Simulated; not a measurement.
# From LDA to G0W0: Si5H4C5 (hydrogen-terminated (110) film, 5 layers), part 2 of 2

Aim: the quasiparticle gap of Si5H4C5 (hydrogen-terminated (110) film, 5 layers), starting from LDA.

LDA, then G0W0 on it, plane waves, PAW. Known limits of the many-body steps: not at the basis limit; coarse mesh for a sheet.

So far. Step 2 (The LDA band structure): The gap is indirect, with the least direct gap 0.14 eV higher.

## Step 3: One-shot GW

G0W0 replaces the xc potential by the self-energy, built once from these orbitals. Only a window of levels is corrected, while the sums run over the empty bands that the input names. This step takes PAW set soft_1 files.

This step: G0W0 on LDA, plane waves, PAW; PAW set soft_1.

Contents of input.yaml:

```yaml
crystal:
  lattice:
    - [3.082985566, 0.0, 0.0]
    - [0.0, 4.36, 0.0]
    - [0.0, 0.0, 40.3]
  atoms:
    - { symbol: Si, position: [1.0, 0.0036995783, 0.4246430221] }
    - { symbol: C, position: [1.0, 0.7498185438, 0.4621094715] }
    - { symbol: Si, position: [0.5, 0.5021716496, 0.4621514782] }
    - { symbol: C, position: [0.5, 0.2439109964, 0.4250771362] }
    - { symbol: Si, position: [0.0, 0.0017700295, 0.5] }
    - { symbol: C, position: [1.0, 0.7498185438, 0.5378905285] }
    - { symbol: Si, position: [0.5, 0.5021716496, 0.5378485218] }
    - { symbol: C, position: [0.5, 0.2505035906, 0.5] }
    - { symbol: Si, position: [1.0, 0.0036995783, 0.5753569779] }
    - { symbol: C, position: [0.5, 0.2439109964, 0.5749228638] }
    - { symbol: H, position: [1.0, 0.8081939934, 0.3937910554] }
    - { symbol: H, position: [0.5, 0.3881005136, 0.4024334518] }
    - { symbol: H, position: [1.0, 0.8081939934, 0.6062089446] }
    - { symbol: H, position: [0.5, 0.3881005136, 0.5975665482] }
  periodic: [true, true, false]
kpoints:
  mp_grid: { grid: [6, 4, 1] }
hamiltonian:
  xc: lda
  pseudopotentials: { kind: paw, paw: { folder: soft_1 }, xc_functional: pbe }
scf:
  occupations: { method: fixed }
  convergence: { dr2_threshold: 1.0e-10 }
gw:
  n_empty_bands: 798
  ecut_chi: 75.0
  qp_bands: [v4, c4]
  qp_kpoints: band_edges
  screening: { model: contour_deformation }
```

Started as:

```console
$ dft run input.yaml --threads 3 --pin off --max-ram 92160MiB --backend cuda --events-out ev --progress --plain --runs-dir out --devices 1 --max-vram 13GiB
```

Numbers of over 12 decimals in the logs are rounded to 6 here.

Output:

```text
GPUs: using 1 of 1 available (devices: 1).
[...]
GPU FFT provider: cuFFT
GPU libraries: cuBLAS 13.8.2, cuFFT 12.4.0, cuSOLVER 12.3.4
Crystal: 14 atoms, lattice volume = 541.705 Å³
Basis set: ecut = 420 eV, 10551 PW (Γ)
Bands: 36, of which v1, the nominal top of the filled ones, is band 22 counted from 1 (21 counted from 0)
Symmetry: 4 space group operations
[...]
k-points: 12 of 24 (time reversal used)
[...]
GPU buffer pool allocated for 194400 grid points (all kernels)
[...]
SCF iter   1: F=—  HF=-4334.440620 eV  |F-HF|=—  |Δ(HF+E_count)|=         —  Δρ=7.09e-2  dr2=3.43e1  ethr=3.10e-3  ⟨swp⟩=7.8  Hψ=2519  notcnv=0  defer=140
[...]
SCF iter  13: F=-4323.207039 eV  HF=-4323.207039 eV  |F-HF|=2.82e-11  |Δ(HF+E_count)|=  1.82e-11  Δρ=4.77e-8  dr2=1.20e-11  ethr=1.00e-12  ⟨swp⟩=30.3  Hψ=4767  notcnv=0
SCF 1 converged in 13 iterations: F = -4323.207039 eV  dr2 = 1.20e-11
[...]
NSCF: frozen V_eff on 12 k-points
the band table was solved once the SCF had ended and its energy, with any forces and stress, was formed, with the checks that follow a solve (2635 applications of the Hamiltonian). They found nothing against the state; the energy, forces and stress were not computed again (output.eigenvalues in the input reference)
[...]
G₀W₀ screening: q 1/12
[... further progress lines ...]
SCF converged after 13 iterations
Free energy (F): -4323.207039 eV
[...]
Internal energy: -4323.207039 eV  (E = F + TS)
E sigma→0 (E₀):  -4323.207039 eV
Fermi energy:    -5.338703 eV
[...]
--- Band table (eV; the first three rows and the last of 12) ---
  k-point 0: bands = [... 18 lower, -5.8746, -5.7841, -5.6721, -5.3387, -3.1857, -1.6696 (-1.6696°), -1.2720 (-1.2720°), -0.8131 (-0.8132°), ... 10 higher]
  k-point 1: bands = [... 18 lower, -6.0551, -5.9614, -5.9566, -5.9346, -2.5457, -1.1786 (-1.1786°), -0.8456 (-0.8456°), -0.4643 (-0.4644°), ... 10 higher]
  k-point 2: bands = [... 18 lower, -6.5738, -6.5654, -6.3541, -6.3310, -1.0625, -0.6923, -0.4576, -0.1475, ... 10 higher]
  k-point 11: bands = [... 18 lower, -7.1648, -6.8661, -6.7611, -6.7610, -0.4014, -0.2481, -0.1157, 0.2291, ... 10 higher]
  ° read free of the cell's end (the report's vacuum.weakly_bound_levels)
[...]
--- G₀W₀: contour deformation, 6 samples at zero and on the imaginary axis and 1 off it, 24 q-points, 798 empty bands' worth ---
  eigenvalues of the whole cell's RPA ε∞ on this k-mesh (on a slab, of 1 + 4πα/V) = 1.1939, 2.0764, 2.1882; static W/v taken at q = 0 is 0.607106
  gw.qp_kpoints: band_edges: 8 of 12 stored k-points solved, in 2 passes; an edge of the gap read off the rows below is read off those points alone
    valence top: of the k-points left out ik 3 came nearest to being solved in a further pass, in band 22 (counted from 1, as in the quasiparticle table): it holds the edge there only if its correction is more favourable than any solved in that band by at least 0.504 eV; those differ by 0.436 eV
    conduction bottom: of the k-points left out ik 3 came nearest to being solved in a further pass, in band 23 (counted from 1, as in the quasiparticle table): it holds the edge there only if its correction is more favourable than any solved in that band by at least 1.238 eV; those differ by 0.251 eV
    ik  band        ε_KS         Σx   Σc(E_QP)       V_xc       Z   E_QP_lin       E_QP  E_QP is
     0    19     -5.8746   -17.8827     2.1100   -15.2584  0.7919    -6.3912    -6.3889  root
     0    20     -5.7841   -17.8588     2.1729   -15.0181  0.7927    -6.4562    -6.4520  root
     0    21     -5.6721   -18.6293     2.1450   -16.0232  0.7904    -6.1351    -6.1332  root
     0    22     -5.3387   -18.4463     2.0587   -16.0052  0.7924    -5.7224    -5.7212  root
     0    23     -3.1857    -6.7564    -3.6108   -11.2838  0.8202    -2.2625    -2.2692  root
     0    24     -1.6696    -6.2813    -3.7089   -11.0245  0.8207    -0.6255    -0.6353  root
     0    25     -1.2720    -4.0659    -2.9223    -7.8208  0.8531    -0.4333    -0.4394  root
     0    26     -0.8131    -2.8671    -2.3538    -5.8874  0.8710    -0.1428    -0.1467  root
     1    19     -6.0551   -17.9517     2.1864   -15.1752  0.7906    -6.6484    -6.6451  root
     1    20     -5.9614   -18.2485     2.2169   -15.4379  0.7906    -6.5583    -6.5550  root
     1    21     -5.9566   -18.6274     2.2158   -15.9197  0.7892    -6.4508    -6.4486  root
     1    22     -5.9346   -18.3763     2.1822   -15.7453  0.7901    -6.3851    -6.3833  root
     1    23     -2.5457    -6.6523    -3.7502   -11.3594  0.8192    -1.5810    -1.5887  root
     1    24     -1.1786    -5.9664    -3.7157   -10.7249  0.8218    -0.1252    -0.1358  root
     1    25     -0.8456    -3.9992    -2.9869    -7.8423  0.8506     0.0172     0.0106  root
     1    26     -0.4643    -3.8161    -2.7581    -7.3981  0.8547     0.3659     0.3596  root
     4    19     -7.1531   -18.1308     2.4651   -14.9312  0.7832    -7.8936    -7.8875  root
     4    20     -7.0282   -18.0891     2.4683   -14.8442  0.7850    -7.8113    -7.8047  root
     4    21     -6.1836   -17.9541     2.2275   -15.1004  0.7900    -6.8137    -6.8099  root
     4    22     -5.7954   -18.3251     2.1574   -15.6654  0.7912    -6.2999    -6.2976  root
     4    23     -1.5315    -5.7989    -3.6354   -10.4060  0.8240    -0.5511    -0.5598  root
     4    24     -0.5379    -4.7157    -3.2591    -8.9171  0.8358     0.4132     0.4043  root
     4    25     -0.2504    -6.6096    -4.1400   -11.8885  0.8104     0.9020     0.8884  root
     4    26      0.0561    -4.2184    -3.0671    -8.1743  0.8422     0.9529     0.9449  root
     5    19     -6.6341   -18.4133     2.3444   -15.5491  0.7869    -7.1565    -7.1538  root
     5    20     -6.5487   -18.1721     2.3228   -15.2079  0.7877    -7.1942    -7.1901  root
     5    21     -6.4836   -18.5541     2.3278   -15.6998  0.7872    -7.0128    -7.0102  root
     5    22     -6.3808   -18.2888     2.3006   -15.3357  0.7877    -7.0376    -7.0333  root
     5    23     -0.2094    -5.2266    -3.6927    -9.9657  0.8235     0.8492     0.8370  root
     5    24     -0.0420    -4.8369    -3.5203    -9.4060  0.8276     1.0188     1.0067  root
     5    25     -0.0190    -5.1761    -3.5996    -9.8013  0.8259     1.0179     1.0066  root
     5    26      0.5793    -6.1523    -4.0408   -11.3540  0.8117     1.7563     1.7402  root
     6    19     -7.7728   -18.2628     2.6455   -14.9553  0.7795    -8.4398    -8.4348  root
     6    20     -7.7046   -18.2025     2.6415   -14.7542  0.7784    -8.5197    -8.5114  root
     6    21     -7.4214   -17.7378     2.5364   -14.1896  0.7813    -8.4469    -8.4332  root
     6    22     -6.2177   -18.1441     2.2845   -15.1948  0.7896    -6.8868    -6.8825  root
     6    23     -2.3200    -6.9500    -3.7974   -11.7391  0.8165    -1.3198    -1.3282  root
     6    24     -2.3162    -7.1807    -3.7765   -11.9609  0.8140    -1.3038    -1.3125  root
     6    25     -0.9465    -5.9153    -3.7209   -10.6558  0.8211     0.0835     0.0731  root
     6    26     -0.6650    -6.7121    -4.0277   -11.8965  0.8067     0.5063     0.4916  root
[...]
10    23     -2.0418    -7.0790    -3.8181   -11.9149  0.8148    -1.0151    -1.0240  root
    10    24     -1.9083    -7.3245    -3.8502   -12.2170  0.8111    -0.8563    -0.8660  root
    10    25     -1.2959    -6.2634    -3.9082   -11.2776  0.8164    -0.1780    -0.1899  root
    10    26     -0.8194    -6.3996    -4.0014   -11.4944  0.8144     0.2862     0.2740  root
    11    19     -7.1648   -18.5482     2.5838   -15.3071  0.7840    -7.8266    -7.8220  root
    11    20     -6.8661   -18.3556     2.4024   -15.3969  0.7859    -7.4254    -7.4224  root
    11    21     -6.7611   -17.7772     2.3886   -14.5272  0.7869    -7.6306    -7.6225  root
    11    22     -6.7610   -18.2466     2.3657   -15.3013  0.7864    -7.3439    -7.3406  root
    11    23     -0.4014    -6.6008    -3.9864   -11.7543  0.8078     0.7808     0.7658  root
    11    24     -0.2481    -5.5453    -3.9070   -10.5846  0.8154     0.8980     0.8842  root
    11    25     -0.1157    -6.8747    -4.1871   -12.2234  0.8061     1.0608     1.0459  root
    11    26      0.2291    -5.9901    -4.0409   -11.2711  0.8075     1.4881     1.4691  root
```

Elapsed: 2.1 min, on 1 × NVIDIA H100 80GB HBM3 (shared by 6 runs) with 3 threads of AMD EPYC 7R13 (Zen 3), shared host; peak memory 4 GiB.

Numbers from this step:

```yaml
bands_summed: 820
plane_waves_in_the_screening_matrix: 803
q_points_in_the_mesh: 24
g0w0_gap_on_the_mesh: 3.327 eV
k_of_the_valence_top: 0, 0, 0
k_of_the_conduction_bottom: -0.5, 0, 0
starting_gap_on_the_mesh: 2.016 eV
z_at_the_valence_top: 0.7924
z_at_the_conduction_bottom: 0.8186
least_direct_g0w0_gap_on_the_computed_points: 3.452 eV
```

The gap on the mesh goes from 2.02 eV to 3.33 eV, a correction of +1.31 eV. Between the two edge states, bare exchange in place of the xc potential would open the gap by 6.99 eV, and correlation takes back 5.68 eV.

Limits: finite bands, cutoff and mesh; coarse mesh for a sheet. v1 is the top filled band, c1 the lowest empty one. Levels before and after the correction, in eV, zero at the valence-band top of each column:

|  | conduction bottom | valence top |
| --- | --- | --- |
| Kohn-Sham | 2.02 | 0.00 |
| G0W0 | 3.33 | 0.00 |

|  | level | occupation | energy (eV) |
| --- | --- | --- | --- |
| Kohn-Sham | Γ v3 | 2 | -0.445 |
| Kohn-Sham | Γ v2 | 2 | -0.333 |
| Kohn-Sham | Γ v1 | 2 | 0.000 |
| Kohn-Sham | Γ c1 | 0 | 2.153 |
| Kohn-Sham | Γ c2 | 0 | 3.669 |
| Kohn-Sham | Γ c3 | 0 | 4.067 |
| Kohn-Sham | (-0.5 0 0) v3 | 2 | -2.822 |
| Kohn-Sham | (-0.5 0 0) v2 | 2 | -1.848 |
| Kohn-Sham | (-0.5 0 0) v1 | 2 | -1.634 |
| Kohn-Sham | (-0.5 0 0) c1 | 0 | 2.016 |
| Kohn-Sham | (-0.5 0 0) c2 | 0 | 2.567 |
| Kohn-Sham | (-0.5 0 0) c3 | 0 | 3.720 |
| G0W0 | Γ v3 | 2 | -0.731 |
| G0W0 | Γ v2 | 2 | -0.412 |
| G0W0 | Γ v1 | 2 | 0.000 |
| G0W0 | Γ c1 | 0 | 3.452 |
| G0W0 | Γ c2 | 0 | 5.086 |
| G0W0 | Γ c3 | 0 | 5.282 |
| G0W0 | (-0.5 0 0) v3 | 2 | -3.797 |
| G0W0 | (-0.5 0 0) v2 | 2 | -2.103 |
| G0W0 | (-0.5 0 0) v1 | 2 | -2.041 |
| G0W0 | (-0.5 0 0) c1 | 0 | 3.327 |
| G0W0 | (-0.5 0 0) c2 | 0 | 3.880 |
| G0W0 | (-0.5 0 0) c3 | 0 | 5.181 |

How the two edges are built up, in eV (the quasiparticle level is the starting level plus Σx plus Σc less Vxc):

| run | edge | start | Σx | Σc | Vxc | Z | QP |
| --- | --- | --- | --- | --- | --- | --- | --- |
| G0W0 | valence top | -5.34 | -18.45 | 2.06 | -16.01 | 0.79 | -5.72 |
| G0W0 | conduction bottom | -3.32 | -6.86 | -3.63 | -11.41 | 0.82 | -2.39 |

## Step 4: Outcome

```
LDA gap              : 2.02 eV, indirect
G0W0 gap on the mesh : 3.33 eV, from k = Γ to k = (-0.500, 0.000, 0.000)
GW settings          : 6×4×1 mesh, 798 empty bands, screening to 75 eV, PAW set soft_1 files
known limits         : not at the basis limit; coarse mesh for a sheet
```

In words: The correction moves the gap on the mesh from 2.02 eV to 3.33 eV (+1.31 eV): the valence edge shifts by −0.38 eV and the conduction edge by +0.93 eV on the run's own scale; in a sheet such absolute shifts are far from their band limit. Z is 0.79 and 0.82 at the edges, as usual for well-defined quasiparticles. The GW step took 2.1 min, about 11 times the 12 s of the LDA step. The run is at finite bands, cutoff and mesh; with a second rung (344 bands and 41 eV gave 3.08 eV, 820 bands and 75 eV 3.33 eV), a line in one over the bands estimates the limit at 3.50 eV on this mesh. In a film the band edges may be surface states, so its gap need not approach the bulk's. At these cutoffs the gaps of films stand short of the band limit, often by tenths of an eV, while the trend with thickness is less touched. The mesh in the plane is coarse for a sheet; gap and any exciton binding can still move on denser ones.

[Paths, hosts, dates, memory and timing lines, banners, echoed tables and standing remarks are left out of the program output.]

[Logs are printed without paths, hosts, clocks, repeated set-up lines and the standing remarks that a program may print on its own settings, such as how far it seeks lower states.]

[Runs of the session that timed out or met a known fault of the program may be left out.]

[Cells called generated may have been cut or substituted from an entry of the Crystallography Open Database or the Materials Project.]

[Hosts, paths, dates, database ids (printed as entryN), source tags and the programs' standing remarks are cut or masked in the printed files.]
